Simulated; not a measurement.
# Simulated STM of Ni(511), part 3 of 3

Aim: Tersoff-Hamann images and vacuum spectra of Ni(511).

Plane-wave DFT, PBE, built-in PAW (the session's first sound run).

So far, work function, upper face (eV): step 2 (relaxing the slab) 4.74.

**3. Band densities for the images (continued)**

Level of this step: plane-wave DFT, PBE, built-in PAW; Tersoff-Hamann images.

Band density in the cb plane at fractional x = 0.483, with atoms of Ni within 0.2 Å of it.

Ten steps, logarithmic in the rise over the least value, from '0' (0.0 Å⁻³) to '9' (5.0 Å⁻³), each cell a mean:
```
00000000001111000002699620000112110000000000
00000000000000000001476410001456310000000000
00000000000000011000132100003799521000000000
00000000000000011000000000002699631000000000
00000000000000000011110011101465421000000000
00000000000000000124420012100122210000000000
00000000000001100146631011100011100000000000
00000000000112221135531000012221000000000000
00000000000123431023310000024432100000000000
00000000000124542001101110024432100000000000
00000000000123431000012432013321100000000000
00000000000111110010014653101211000000000000
00000000000111000111014653100000000000000000
00000000011232100111012431000000000000000000
00000000013576310110001110000000000000000000
00000000024798510000011000011000000000000000
00000000013798510001244200011000000000000000
00000000012454200002588410000000000000000000
```
Columns run along c (16.0 Å, from fractional 0.17 to 0.85 of the cell), rows up along b (6.6 Å). Atoms in or near the plane, at fractional coordinates: Ni at (0.36, 0.11), Ni at (0.50, 0.97), Ni at (0.64, 0.81).

By hand: a state at energy E under a flat barrier decays with κ = 0.512 √(barrier in eV) Å⁻¹. For the window at +0.3 V the mean barrier is 4.75 − (+0.15) = 4.60 eV, so κ = 1.10 Å⁻¹ for states at the zone centre; the fit gives 1.15 Å⁻¹. It is larger, as for states with momentum along the surface, which decay faster.

Over the biases and setpoints the corrugation runs from 0.59 to 0.74 Å.

**4. The same run with other settings**

A run with a changed input: it repeats the earlier run that gave the images with kpoints.mp_grid.grid from [24, 10, 1] to [6, 3, 1]; its output block differs too.

Input file input.yaml:

```yaml
crystal:
  lattice:
    - [2.48901587, -1.0e-09, 0.0]
    - [-1.2445079325, 6.4666529205, 0.0]
    - [0.0, 0.0, 23.7742431585]
  atoms:
    - { symbol: Ni, position: [0.555555555, 0.11111111, 0.3575297831], spin: 0.7 }
    - { symbol: Ni, position: [0.74074074, 0.48148148, 0.3860238265], spin: 0.7 }
    - { symbol: Ni, position: [0.925925925, 0.85185185, 0.4145178699], spin: 0.7 }
    - { symbol: Ni, position: [0.1118469553, 0.2236510686, 0.4403812466], spin: 0.7 }
    - { symbol: Ni, position: [0.2973401938, 0.5945404031, 0.4691636987], spin: 0.7 }
    - { symbol: Ni, position: [0.4833163954, 0.9664083153, 0.499447596], spin: 0.7 }
    - { symbol: Ni, position: [0.6657719101, 0.3311650848, 0.5270038431], spin: 0.7 }
    - { symbol: Ni, position: [0.8519473793, 0.7034237239, 0.5544047627], spin: 0.7 }
    - { symbol: Ni, position: [0.0401679577, 0.0798894009, 0.5862642965], spin: 0.7 }
    - { symbol: Ni, position: [0.2244512296, 0.4483230275, 0.6096435674], spin: 0.7 }
    - { symbol: Ni, position: [0.4072570356, 0.8139922921, 0.6357196998], spin: 0.7 }
magnetization:
  spin_polarized: true
kpoints:
  mp_grid: { grid: [6, 3, 1] }
hamiltonian:
  xc: pbe
scf:
  occupations: { method: fermi_dirac, width: 0.05 }
  convergence: { dr2_threshold: 1.0e-09 }
  n_extra_bands: 23
efield:
  axis: 3
  dipole_correction: true
  ramp_position: 0.97
  ramp_width: 0.06
output:
  band_densities: [{ e_range: [-1.0, 0] }, { e_range: [0, 1.0] }]
  write_potential: true
  write_density: true
  volumetric_format: npy
```

Run with:

```bash
$ dft run input.yaml --threads 8 --pin off --max-ram 12288MiB --backend cpu --events-out ev --progress --plain --runs-dir out
```

Numbers of over 12 decimals in the logs are rounded to 6 here.

What it wrote:

```text
[...]
Crystal: 11 atoms, lattice volume = 382.661 Å³
Basis set: ecut = 420 eV, 7391 PW (Γ)
Bands: 122, of which v1, the nominal top of the filled ones, is band 99 counted from 1 (98 counted from 0)
Symmetry: 1 space group operations
k-points: 10 of 18 (time reversal used)
[...]
Starting moments: Σ|m| = 7.7 μB on 11 of 11 sites
[...]
SCF iter   1: F=—  HF=-64221.630507 eV  |F-HF|=—  |Δ(HF+E_count)|=         —  Δρ=3.21e-2 (↑2.31e-2 ↓3.21e-2)  dr2=1.10e1  dr2_m=2.02e0  M=9.140 μB ∫|m|=9.630 μB  β_m=1.00  ethr=3.10e-3  p=0.000 e·Å  D=1.87e-7 V/Å  ΔV_dip=-0.00 eV  dr2_dipole=1.08e-2  V_vac-E_F(+/−)=7.06/7.06 eV  ⟨swp⟩=9.7  Hψ=12013  notcnv=0  defer=94
[...]
SCF iter  19: F=-64232.314484 eV  HF=-64232.314484 eV  |F-HF|=5.68e-10  |Δ(HF+E_count)|=   1.01e-9  Δρ=3.72e-7 (↑8.68e-8 ↓3.72e-7)  dr2=7.32e-10  dr2_m=8.99e-11  M=7.770 μB ∫|m|=8.794 μB  ethr=1.00e-12  p=-0.007 e·Å  D=-3.10e-3 V/Å  ΔV_dip=0.07 eV  dr2_dipole=8.78e-12  V_vac-E_F(+/−)=4.73/4.66 eV  ⟨swp⟩=12.4  Hψ=9678  notcnv=0
SCF 1 converged in 19 iterations: F = -64232.314484 eV  dr2 = 7.32e-10
[...]
SCF converged after 19 iterations
Magnetization: 7.7695 μB (102.8848 up, 95.1152 down)
Absolute magnetization: 8.8018 μB (∫|ρ↑−ρ↓|, with the PAW one-centre terms)
[...]
Per-site moments (μB) at R_I (Å): [(0.793346, 1.006883), (0.781015, 1.009555), (0.755602, 1.010827), (0.713144, 1.006883), (0.674074, 1.009555), (0.771182, 1.009818), (0.678905, 1.008915), (0.706165, 0.993187), (0.753538, 1.000901), (0.780235, 1.008385), (0.788650, 0.993187)]
Free energy (F): -64232.314484 eV
[...]
Internal energy: -64232.161645 eV  (E = F + TS)
E sigma→0 (E₀):  -64232.238065 eV
Entropy (-TS):   -0.152839 eV (-13.894 meV/atom)
Fermi energy:    2.506364 eV
Dipole field:    D = -0.003099 V/Å  (p = -0.006553 e·Å, saw-weighted, corrected)
Work function:   Φ+ = 4.7296 eV   Φ− = 4.6559 eV
[...]
--- Band table (eV; the first three rows and the last of 20) ---
  k-point 0 ↑: bands = [... 95 lower, 1.5932, 1.7172, 1.7497, 1.8214, 1.8884, 1.8938, 1.9186, 1.9228, ... 19 higher]
  k-point 1 ↑: bands = [... 95 lower, 1.6706, 1.7043, 1.7307, 1.7839, 1.8483, 1.8591, 1.8883, 1.9221, ... 19 higher]
  k-point 2 ↑: bands = [... 95 lower, 1.5804, 1.6235, 1.6767, 1.8118, 1.8609, 1.8798, 1.9136, 1.9690, ... 19 higher]
  k-point 9 ↓: bands = [... 95 lower, 2.7570, 2.8166, 2.9619, 2.9806, 3.6754, 4.0573, 4.1409, 4.4081, ... 19 higher]
--- Band densities, each state counted as filled ---
  window                                       electrons  max residual (eV)  cut levels
  e_range: [-1, 0]                 12.166667 + 16.222222             2.5e-6           0
  e_range: [0, 1]                    1.333333 + 8.666667             2.2e-4           0
```

Elapsed: 75 s, on 8 threads of Arm Neoverse N1, shared host; peak memory 2.3 GiB; 9.6 min of CPU time.

| quantity | this run | earlier run | difference |
| --- | --- | --- | --- |
| work function, upper face (eV) | 4.730 | 4.751 | -0.022 |
| work function, lower face (eV) | 4.656 | 4.676 | -0.020 |
| dipole along the normal (e·Å) | -0.006553 | -0.006728 | 1.8e-4 |
| total moment (μB) | 7.770 | 7.563 | 0.21 |
| decay constant at -1 V (Å⁻¹) | 1.232 | 1.226 | 0.0057 |
| corrugation at -1 V, setpoint from 3.5 Å (Å) | 0.6584 | 0.6631 | -0.0047 |
| corrugation at -1 V, setpoint from 3.5 Å, polarised tip (Å) | 0.6779 | 0.6888 | -0.011 |
| decay constant at +1 V (Å⁻¹) | 1.102 | 1.090 | 0.012 |
| corrugation at +1 V, setpoint from 3.5 Å (Å) | 0.6399 | 0.6141 | 0.026 |

What moves beyond 0.01 in its unit (for the dipole 0.5 % and 5e-5 e·Å, for corrugations under 0.1 Å a tenth of their size): total moment (+0.206 μB), dipole along the normal (+0.000175 e·Å), corrugation at +1 V, setpoint from 3.5 Å (+0.0258 Å), work function, upper face (-0.0219 eV) and work function, lower face (-0.0199 eV), among others.

The change shows in the results, which are not taken further.

**5. The same run with other settings: crystal.symmetry = {"detect": false}**

Another changed input: it repeats the earlier run that gave the images with crystal.symmetry to detect: false; its output block differs too.

Changes to input.yaml since step 4:

```diff
@@ -17,2 +17,3 @@
     - { symbol: Ni, position: [0.4072570356, 0.8139922921, 0.6357196998], spin: 0.7 }
+  symmetry: { detect: false }
 magnetization:
@@ -20,3 +21,3 @@
 kpoints:
-  mp_grid: { grid: [6, 3, 1] }
+  mp_grid: { grid: [24, 10, 1] }
 hamiltonian:
```

What it wrote:

```text
[...]
Crystal: 11 atoms, lattice volume = 382.661 Å³
Basis set: ecut = 420 eV, 7391 PW (Γ)
Bands: 122, of which v1, the nominal top of the filled ones, is band 99 counted from 1 (98 counted from 0)
Symmetry: 1 space group operations
k-points: 122 of 240 (time reversal used)
[...]
Starting moments: Σ|m| = 7.7 μB on 11 of 11 sites
[...]
SCF iter   1: F=—  HF=-64221.696208 eV  |F-HF|=—  |Δ(HF+E_count)|=         —  Δρ=3.47e-2 (↑2.47e-2 ↓3.47e-2)  dr2=1.11e1  dr2_m=2.45e0  M=9.507 μB ∫|m|=9.978 μB  β_m=1.00  ethr=3.10e-3  p=0.000 e·Å  D=1.87e-7 V/Å  ΔV_dip=-0.00 eV  dr2_dipole=1.10e-2  V_vac-E_F(+/−)=7.05/7.05 eV  ⟨swp⟩=9.8  Hψ=147132  notcnv=0  defer=1304
[...]
SCF iter  19: F=-64232.270533 eV  HF=-64232.270533 eV  |F-HF|=1.05e-9  |Δ(HF+E_count)|=  4.95e-10  Δρ=2.53e-7 (↑7.08e-8 ↓2.53e-7)  dr2=3.15e-10  dr2_m=4.27e-11  M=7.563 μB ∫|m|=8.623 μB  ethr=1.00e-12  p=-0.007 e·Å  D=-3.19e-3 V/Å  ΔV_dip=0.08 eV  dr2_dipole=1.70e-11  V_vac-E_F(+/−)=4.75/4.68 eV  ⟨swp⟩=12.4  Hψ=114401  notcnv=0
SCF 1 converged in 19 iterations: F = -64232.270533 eV  dr2 = 3.15e-10
[...]
SCF converged after 19 iterations
Magnetization: 7.5630 μB (102.7815 up, 95.2185 down)
Absolute magnetization: 8.6311 μB (∫|ρ↑−ρ↓|, with the PAW one-centre terms)
[...]
Per-site moments (μB) at R_I (Å): [(0.775168, 1.006883), (0.763721, 1.009555), (0.729499, 1.010827), (0.701818, 1.006883), (0.670278, 1.009555), (0.744212, 1.009818), (0.671452, 1.008915), (0.697019, 0.993187), (0.727435, 1.000901), (0.761989, 1.008385), (0.770330, 0.993187)]
Free energy (F): -64232.270533 eV
[...]
Internal energy: -64232.110600 eV  (E = F + TS)
E sigma→0 (E₀):  -64232.190567 eV
Entropy (-TS):   -0.159933 eV (-14.539 meV/atom)
Fermi energy:    2.494914 eV
Dipole field:    D = -0.003181 V/Å  (p = -0.006728 e·Å, saw-weighted, corrected)
Work function:   Φ+ = 4.7514 eV   Φ− = 4.6758 eV
[...]
--- Band table (eV; the first three rows and the last of 244) ---
  k-point 0 ↑: bands = [... 95 lower, 1.6016, 1.7336, 1.7521, 1.8265, 1.8969, 1.8988, 1.9183, 1.9256, ... 19 higher]
  k-point 1 ↑: bands = [... 95 lower, 1.6216, 1.7303, 1.7685, 1.8310, 1.8841, 1.9094, 1.9315, 1.9562, ... 19 higher]
  k-point 2 ↑: bands = [... 95 lower, 1.6498, 1.7226, 1.7671, 1.8047, 1.8389, 1.8557, 1.9003, 1.9349, ... 19 higher]
  k-point 121 ↓: bands = [... 95 lower, 2.7559, 2.8338, 2.9530, 2.9933, 3.3768, 4.0164, 4.1838, 4.5113, ... 19 higher]
--- Band densities, each state counted as filled ---
  window                                       electrons  max residual (eV)  cut levels
  e_range: [-1, 0]                 12.237500 + 16.312500             3.5e-6           0
  e_range: [0, 1]                    1.766667 + 8.516667             5.0e-4           0
```

Elapsed: 15 min, on 8 threads; peak memory 10 GiB.

Tip height over the top atom over a1 and a2. Constant current at the density 5.632e-05 e/Å^3, sample bias -1 V.

Ten even steps from '_' (3.07 Å) to '@' (3.73 Å):
```
####################################
%%%%%%%%%%%%%%%%%%%%%%%%%%%%%%%%%%%%
@@@@@@@@@@@@@@@@@@@@@@@@@@@@@@@@@@@@
@@@@@@@@@@@@@@@@@@@@@@@@@@@@@@@@@@@@
@@@@@@@@@@@@@@@@@@@@@@@@@@@@@@@@@@@@
@@@@@@@@@@@@@@@@@@@@@@@@@@@@@@@@@@@@
@@@@@@@@@@@@@@@@@@@@@@@@@@@@@@@@@@@@
%%%%%%@@@@@@@@@@@@@@%%%%%%%%%%%%%%%%
%%%%%%%%%%%%%%%%%%%%%%%%%%%%%%%%%%%%
####################################
************************++++++++****
======++++++++======================
------------------------------------
::::::::::::::::::::::::::::::::::::
....................................
____________________________________
____________________________________
____________________________________
____________________________________
....................................
------------------------------------
++++++++++++++++++++++++++++++++++++
************************************
```
Columns: a1 from 0 to 0.944; rows upwards: a2 from 0 to 0.978.

Tip height over the top atom over a1 and a2. Constant current at the density 5.145e-05 e/Å^3, sample bias -1 V, tip polarisation 0.4 along the up spin.

Ten even steps from '0' (3.06 Å) to '9' (3.74 Å):
```
777777777777777777
888888888888888888
999999999999999999
999999999999999999
999999999999999999
999999999999999999
999999999999999999
888899999888888888
888888888888888888
777777777777777777
666666666655555555
444444444444444444
333333333333333333
222222222222222222
111111111111111111
000000000000000000
000000000000000000
000000000000000000
000000000000000000
111111111111111111
333333333333333333
555555555555555555
666666666666666666
```
Columns: a1 from 0 to 0.944; rows upwards: a2 from 0 to 0.978.

Tip height over the top atom over a1 and a2. Constant current at the density 8.263e-05 e/Å^3, sample bias +1 V.

Values in Å, 12 rows by 16 columns, each cell a mean:
```
3.64 3.64 3.64 3.64 3.64 3.65 3.65 3.65 3.65 3.65 3.65 3.64 3.64 3.64 3.64 3.64
3.71 3.71 3.71 3.72 3.72 3.72 3.72 3.72 3.72 3.72 3.72 3.72 3.71 3.71 3.71 3.71
3.72 3.72 3.72 3.72 3.72 3.72 3.72 3.72 3.72 3.72 3.72 3.72 3.72 3.72 3.72 3.72
3.66 3.66 3.66 3.66 3.66 3.66 3.66 3.66 3.66 3.66 3.66 3.66 3.66 3.65 3.65 3.65
3.54 3.54 3.55 3.55 3.55 3.55 3.55 3.55 3.55 3.54 3.54 3.54 3.54 3.54 3.54 3.54
3.40 3.40 3.40 3.40 3.40 3.40 3.40 3.40 3.40 3.40 3.40 3.39 3.39 3.39 3.40 3.40
3.26 3.26 3.26 3.26 3.26 3.26 3.26 3.26 3.26 3.26 3.26 3.25 3.25 3.26 3.26 3.26
3.16 3.16 3.16 3.16 3.16 3.16 3.16 3.16 3.16 3.16 3.16 3.15 3.16 3.16 3.16 3.16
3.13 3.13 3.13 3.13 3.13 3.13 3.13 3.13 3.13 3.13 3.13 3.13 3.13 3.13 3.13 3.13
3.21 3.21 3.21 3.21 3.21 3.21 3.21 3.21 3.21 3.21 3.21 3.21 3.21 3.21 3.21 3.21
3.37 3.37 3.37 3.37 3.37 3.37 3.37 3.38 3.38 3.38 3.38 3.37 3.37 3.37 3.37 3.37
3.54 3.54 3.54 3.54 3.54 3.55 3.55 3.55 3.55 3.55 3.55 3.55 3.54 3.54 3.54 3.54
```
Columns: a1 from 0 to 0.944; rows upwards: a2 from 0 to 0.978.

Tip height over the top atom over a1 and a2. Constant current at the density 8.117e-05 e/Å^3, sample bias +1 V, tip polarisation 0.4 along the up spin.

Ten even steps from '_' (3.14 Å) to '@' (3.73 Å):
```
%%%%%%%%%%%%%%%%%%%%%%%%%%%%%%%%%%%%
%%%%@@@@@@@@@@@@@@@@@@@@@@@@@@@@%%%%
@@@@@@@@@@@@@@@@@@@@@@@@@@@@@@@@@@@@
@@@@@@@@@@@@@@@@@@@@@@@@@@@@@@@@@@@@
@@@@@@@@@@@@@@@@@@@@@@@@@@@@@@@@@@@@
@@@@@@@@@@@@@@@@@@@@@@@@@@@@@@@@@@@@
%%%%@@@@@@@@@@@@@@@@@@%%%%%%%%%%%%%%
%%%%%%%%%%%%%%%%%%%%%%%%%%%%%%%%%%%%
**####################**************
++++++++++++++++++++++++++++++++++++
====================================
------------------------------------
::::::::::::::::::::................
....................................
____________________________________
____________________________________
____________________________________
____________________________________
....................................
------------------------------------
====================================
************************************
####################################
```
Columns: a1 from 0 to 0.944; rows upwards: a2 from 0 to 0.978.

| quantity | this run | earlier run | difference |
| --- | --- | --- | --- |
| work function, upper face (eV) | 4.751 | 4.751 | -1.5e-12 |
| work function, lower face (eV) | 4.676 | 4.676 | -5.5e-13 |
| dipole along the normal (e·Å) | -0.006728 | -0.006728 | 8.5e-14 |
| total moment (μB) | 7.563 | 7.563 | -3.8e-13 |
| decay constant at -1 V (Å⁻¹) | 1.226 | 1.226 | 6.1e-13 |
| corrugation at -1 V, setpoint from 3.5 Å (Å) | 0.6631 | 0.6631 | -3.4e-14 |
| corrugation at -1 V, setpoint from 3.5 Å, polarised tip (Å) | 0.6888 | 0.6888 | -8.7e-14 |
| decay constant at +1 V (Å⁻¹) | 1.090 | 1.090 | 2.3e-5 |
| corrugation at +1 V, setpoint from 3.5 Å (Å) | 0.6141 | 0.6141 | 3.5e-6 |

Nothing in the table moves by 0.01 in its unit (for the dipole 0.5 % and 5e-5 e·Å).

**6. Outcome**

- work function: 4.75 eV
- filled states, sample bias -0.3 V, setpoint the mean density at 3.5 Å: corrugation 0.70 Å, highest over Ni
- filled states, sample bias -1 V, setpoint the mean density at 3.5 Å: corrugation 0.66 Å, highest over Ni
- filled states, sample bias -2 V, setpoint the mean density at 3.5 Å: corrugation 0.59 Å, highest over Ni
- empty states, sample bias +0.3 V, setpoint the mean density at 3.5 Å: corrugation 0.74 Å, highest over Ni
- empty states, sample bias +1 V, setpoint the mean density at 3.5 Å: corrugation 0.61 Å, highest over Ni
- empty states, sample bias +2 V, setpoint the mean density at 3.5 Å: corrugation 0.69 Å, highest over Ni

The bright spots lie over Ni in the filled states and over Ni in the empty states, with corrugations from 0.59 to 0.74 Å. Between 3 and 5 Å the density falls as exp(−2κz) with κ from 1.02 to 1.25 Å⁻¹, so the current drops by a factor of 7.6 to 12 per ångström. A spin-polarised tip changes the corrugation; over all biases run the largest change is from 0.74 to 0.69 Å. On this stepped face the corrugation is mostly the profile of the step. The Tersoff-Hamann model takes an s-wave tip and leaves out forces between tip and sample. The in-plane cell was held at the value typed in, not relaxed. The magnetic order is the one reached from the typed start; other orders were not compared.

[Logs are printed without paths, hosts, clocks, repeated set-up lines and the standing remarks that a program may print on its own settings, such as how far it seeks lower states.]

[Hosts, paths, dates, database ids (printed as entryN), source tags and the programs' standing remarks are cut or masked in the printed files.]
